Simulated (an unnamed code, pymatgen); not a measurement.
**Simulating diffraction from CaTi2Zn2**

Wanted: positions, intensities and indices of the lines of CaTi2Zn2. The structure is made up (other elements in a known structure type) and was relaxed with DFT (PBEsol) in that symmetry; it need not be stable.

Library: pymatgen 2026.9.24; kinematic powder X-ray diffraction, neutral independent atoms without anomalous dispersion, Lorentz-polarisation factor of an unpolarised beam without monochromator.

## Run 1: X-rays of λ = 0.4959 Å

Contents of sample.cif:

```cif
data_sample
_cell_length_a 4.60780
_cell_length_b 4.60780
_cell_length_c 9.80107
_cell_angle_alpha 90.0000
_cell_angle_beta 90.0000
_cell_angle_gamma 90.0000
_space_group_name_H-M_alt 'I4/mmm'
_space_group_IT_number 139
loop_
_space_group_symop_operation_xyz
  'x,y,z'
  '-x,-y,-z'
  '-y,x,z'
  'y,-x,-z'
  '-x,-y,z'
  'x,y,-z'
  'y,-x,z'
  '-y,x,-z'
  'x,-y,-z'
  '-x,y,z'
  '-y,-x,-z'
  'y,x,z'
  '-x,y,-z'
  'x,-y,z'
  'y,x,-z'
  '-y,-x,z'
  'x+1/2,y+1/2,z+1/2'
  '-x+1/2,-y+1/2,-z+1/2'
  '-y+1/2,x+1/2,z+1/2'
  'y+1/2,-x+1/2,-z+1/2'
  '-x+1/2,-y+1/2,z+1/2'
  'x+1/2,y+1/2,-z+1/2'
  'y+1/2,-x+1/2,z+1/2'
  '-y+1/2,x+1/2,-z+1/2'
  'x+1/2,-y+1/2,-z+1/2'
  '-x+1/2,y+1/2,z+1/2'
  '-y+1/2,-x+1/2,-z+1/2'
  'y+1/2,x+1/2,z+1/2'
  '-x+1/2,y+1/2,-z+1/2'
  'x+1/2,-y+1/2,z+1/2'
  'y+1/2,x+1/2,-z+1/2'
  '-y+1/2,-x+1/2,z+1/2'
loop_
_atom_site_label
_atom_site_type_symbol
_atom_site_fract_x
_atom_site_fract_y
_atom_site_fract_z
_atom_site_occupancy
  Zn1 Zn 0.500000 0.000000 0.250000 1
  Ti1 Ti 0.500000 0.500000 0.14336 1
  Ca1 Ca 0.000000 0.000000 0.000000 1
```

run.py:

```python
from pymatgen.analysis.diffraction.xrd import XRDCalculator
from pymatgen.core import Structure

s = Structure.from_file("sample.cif")
print(s.composition.formula, "|", len(s), "sites | density %.3f g/cm^3" % s.density)
calc = XRDCalculator(wavelength=0.4959, debye_waller_factors={"Zn": 0.45, "Ti": 0.65, "Ca": 0.68})
pat = calc.get_pattern(s, two_theta_range=(2, 30))
rows = sorted(zip(pat.y, pat.x, pat.d_hkls, pat.hkls), key=lambda r: -r[0])[:25]
print("the strongest lines\n     I   2theta       d  hkl")
for i, tt, d, hkls in rows:
    print("%6.1f %8.3f %7.4f  " % (i, tt, d) + " ".join("(" + " ".join(map(str, h["hkl"])) + ")x%d" % h["multiplicity"] for h in hkls))
```

```console
$ python run.py
```

```text
Ca2 Ti4 Zn4 | 10 sites | density 4.255 g/cm^3
the strongest lines
     I   2theta       d  hkl
 100.0   10.487  2.7132  (1 1 2)x8
  92.3   12.356  2.3039  (2 0 0)x4
  58.2    5.800  4.9005  (0 0 2)x2
  57.8   10.677  2.6651  (1 0 3)x8
  51.0   14.548  1.9583  (1 1 4)x8
  33.3   19.552  1.4603  (1 1 6)x8
  31.2   17.509  1.6291  (2 2 0)x4
  30.9   16.357  1.7429  (2 1 3)x16
  27.5   13.660  2.0850  (2 0 2)x8
  26.2   20.452  1.3967  (3 1 2)x16
  22.3   22.838  1.2524  (3 1 4)x16
  21.3   26.362  1.0874  (3 1 6)x16
  10.9   18.459  1.5459  (2 2 2)x8
  10.8   27.850  1.0303  (4 2 0)x8
  10.1   26.503  1.0817  (2 0 8)x8
   9.8   16.990  1.6785  (2 0 4)x8
   8.7   24.860  1.1520  (4 0 0)x4
   7.5   24.049  1.1902  (3 2 3)x16
   7.3   11.616  2.4503  (0 0 4)x2
   6.9   20.551  1.3900  (3 0 3)x8
   6.5   29.337  0.9792  (2 2 8)x8
   4.8   21.062  1.3566  (2 2 4)x8
   4.5   27.123  1.0574  (4 1 3)x16
   4.5   27.046  1.0603  (3 3 2)x8
   4.3   28.471  1.0083  (4 2 2)x16
```

It took 1.1 s on 4 threads of AMD EPYC 9R14 (Zen 4), with other jobs on the host, peak memory 0.18 GiB.

25 lines are printed; the strongest is 112 at 10.49° (d = 2.713 Å).

## Run 2: X-rays of λ = 0.4959 Å, another structure (Ti2BiAs2, I4/mmm)

Changes to sample.cif:

```diff
@@ -2,3 +2,3 @@
-_cell_length_a 4.60780
-_cell_length_b 4.60780
-_cell_length_c 9.80107
+_cell_length_a 4.69680
+_cell_length_b 4.69680
+_cell_length_c 8.87712
@@ -51,3 +51,3 @@
-  Zn1 Zn 0.500000 0.000000 0.250000 1
-  Ti1 Ti 0.500000 0.500000 0.14336 1
-  Ca1 Ca 0.000000 0.000000 0.000000 1
+  Bi1 Bi 0.000000 0.000000 0.000000 1
+  As1 As 0.500000 0.500000 0.14006 1
+  Ti1 Ti 0.500000 0.000000 0.250000 1
```

Changes to run.py:

```diff
@@ -6 +6 @@
-calc = XRDCalculator(wavelength=0.4959, debye_waller_factors={"Zn": 0.45, "Ti": 0.65, "Ca": 0.68})
+calc = XRDCalculator(wavelength=0.4959, debye_waller_factors={"Bi": 0.31, "As": 0.48, "Ti": 0.65})
```

```console
$ python run.py
```

```text
Ti4 Bi2 As4 | 10 sites | density 7.709 g/cm^3
the strongest lines
     I   2theta       d  hkl
 100.0   11.367  2.5036  (1 0 3)x8
  74.2   12.121  2.3484  (2 0 0)x4
  73.9   10.701  2.6591  (1 1 2)x8
  70.1   16.647  1.7128  (2 1 3)x16
  60.9    8.563  3.3211  (1 1 0)x4
  32.2    6.848  4.1515  (1 0 1)x8
  27.2   17.175  1.6606  (2 2 0)x4
  23.4   20.278  1.4085  (3 1 2)x16
  22.4   24.007  1.1922  (3 2 3)x16
  20.1   21.143  1.3515  (1 1 6)x8
  19.4   21.073  1.3559  (2 1 5)x16
  18.2   20.643  1.3838  (3 0 3)x8
  18.0   17.173  1.6607  (1 0 5)x8
  16.4   27.366  1.0482  (3 1 6)x16
  14.9   26.975  1.0631  (4 1 3)x16
  14.9   19.220  1.4853  (3 1 0)x8
  12.3   13.935  2.0440  (2 1 1)x16
  11.5   27.312  1.0502  (4 2 0)x8
   8.7   24.381  1.1742  (4 0 0)x4
   8.3   27.311  1.0503  (3 2 5)x16
   8.0   28.617  1.0033  (2 0 8)x8
   6.1   17.685  1.6130  (2 0 4)x8
   6.1   24.380  1.1743  (3 0 5)x8
   5.9   29.976  0.9588  (4 1 5)x16
   5.1   22.849  1.2518  (2 0 6)x8
```

It took 1.1 s on 4 threads of AMD EPYC 9R14 (Zen 4), with other jobs on the host, peak memory 0.18 GiB.

25 lines are printed; the strongest is 103 at 11.37° (d = 2.504 Å).

**Reading.** The cell of run 1 is tetragonal, I4/mmm. All indices obey h+k+l=2n, so the lattice is body-centred (I). The space group sets no further condition on zones or rows. Absences alone leave I4, I-4, I4/m, I422, I4mm, I-4m2, I-42m and I4/mmm; intensities must choose among them.

[Logs are printed without paths, hosts, clocks, repeated set-up lines and the standing remarks that a program may print on its own settings, such as how far it seeks lower states.]

[A formula made up here can match a known compound.]
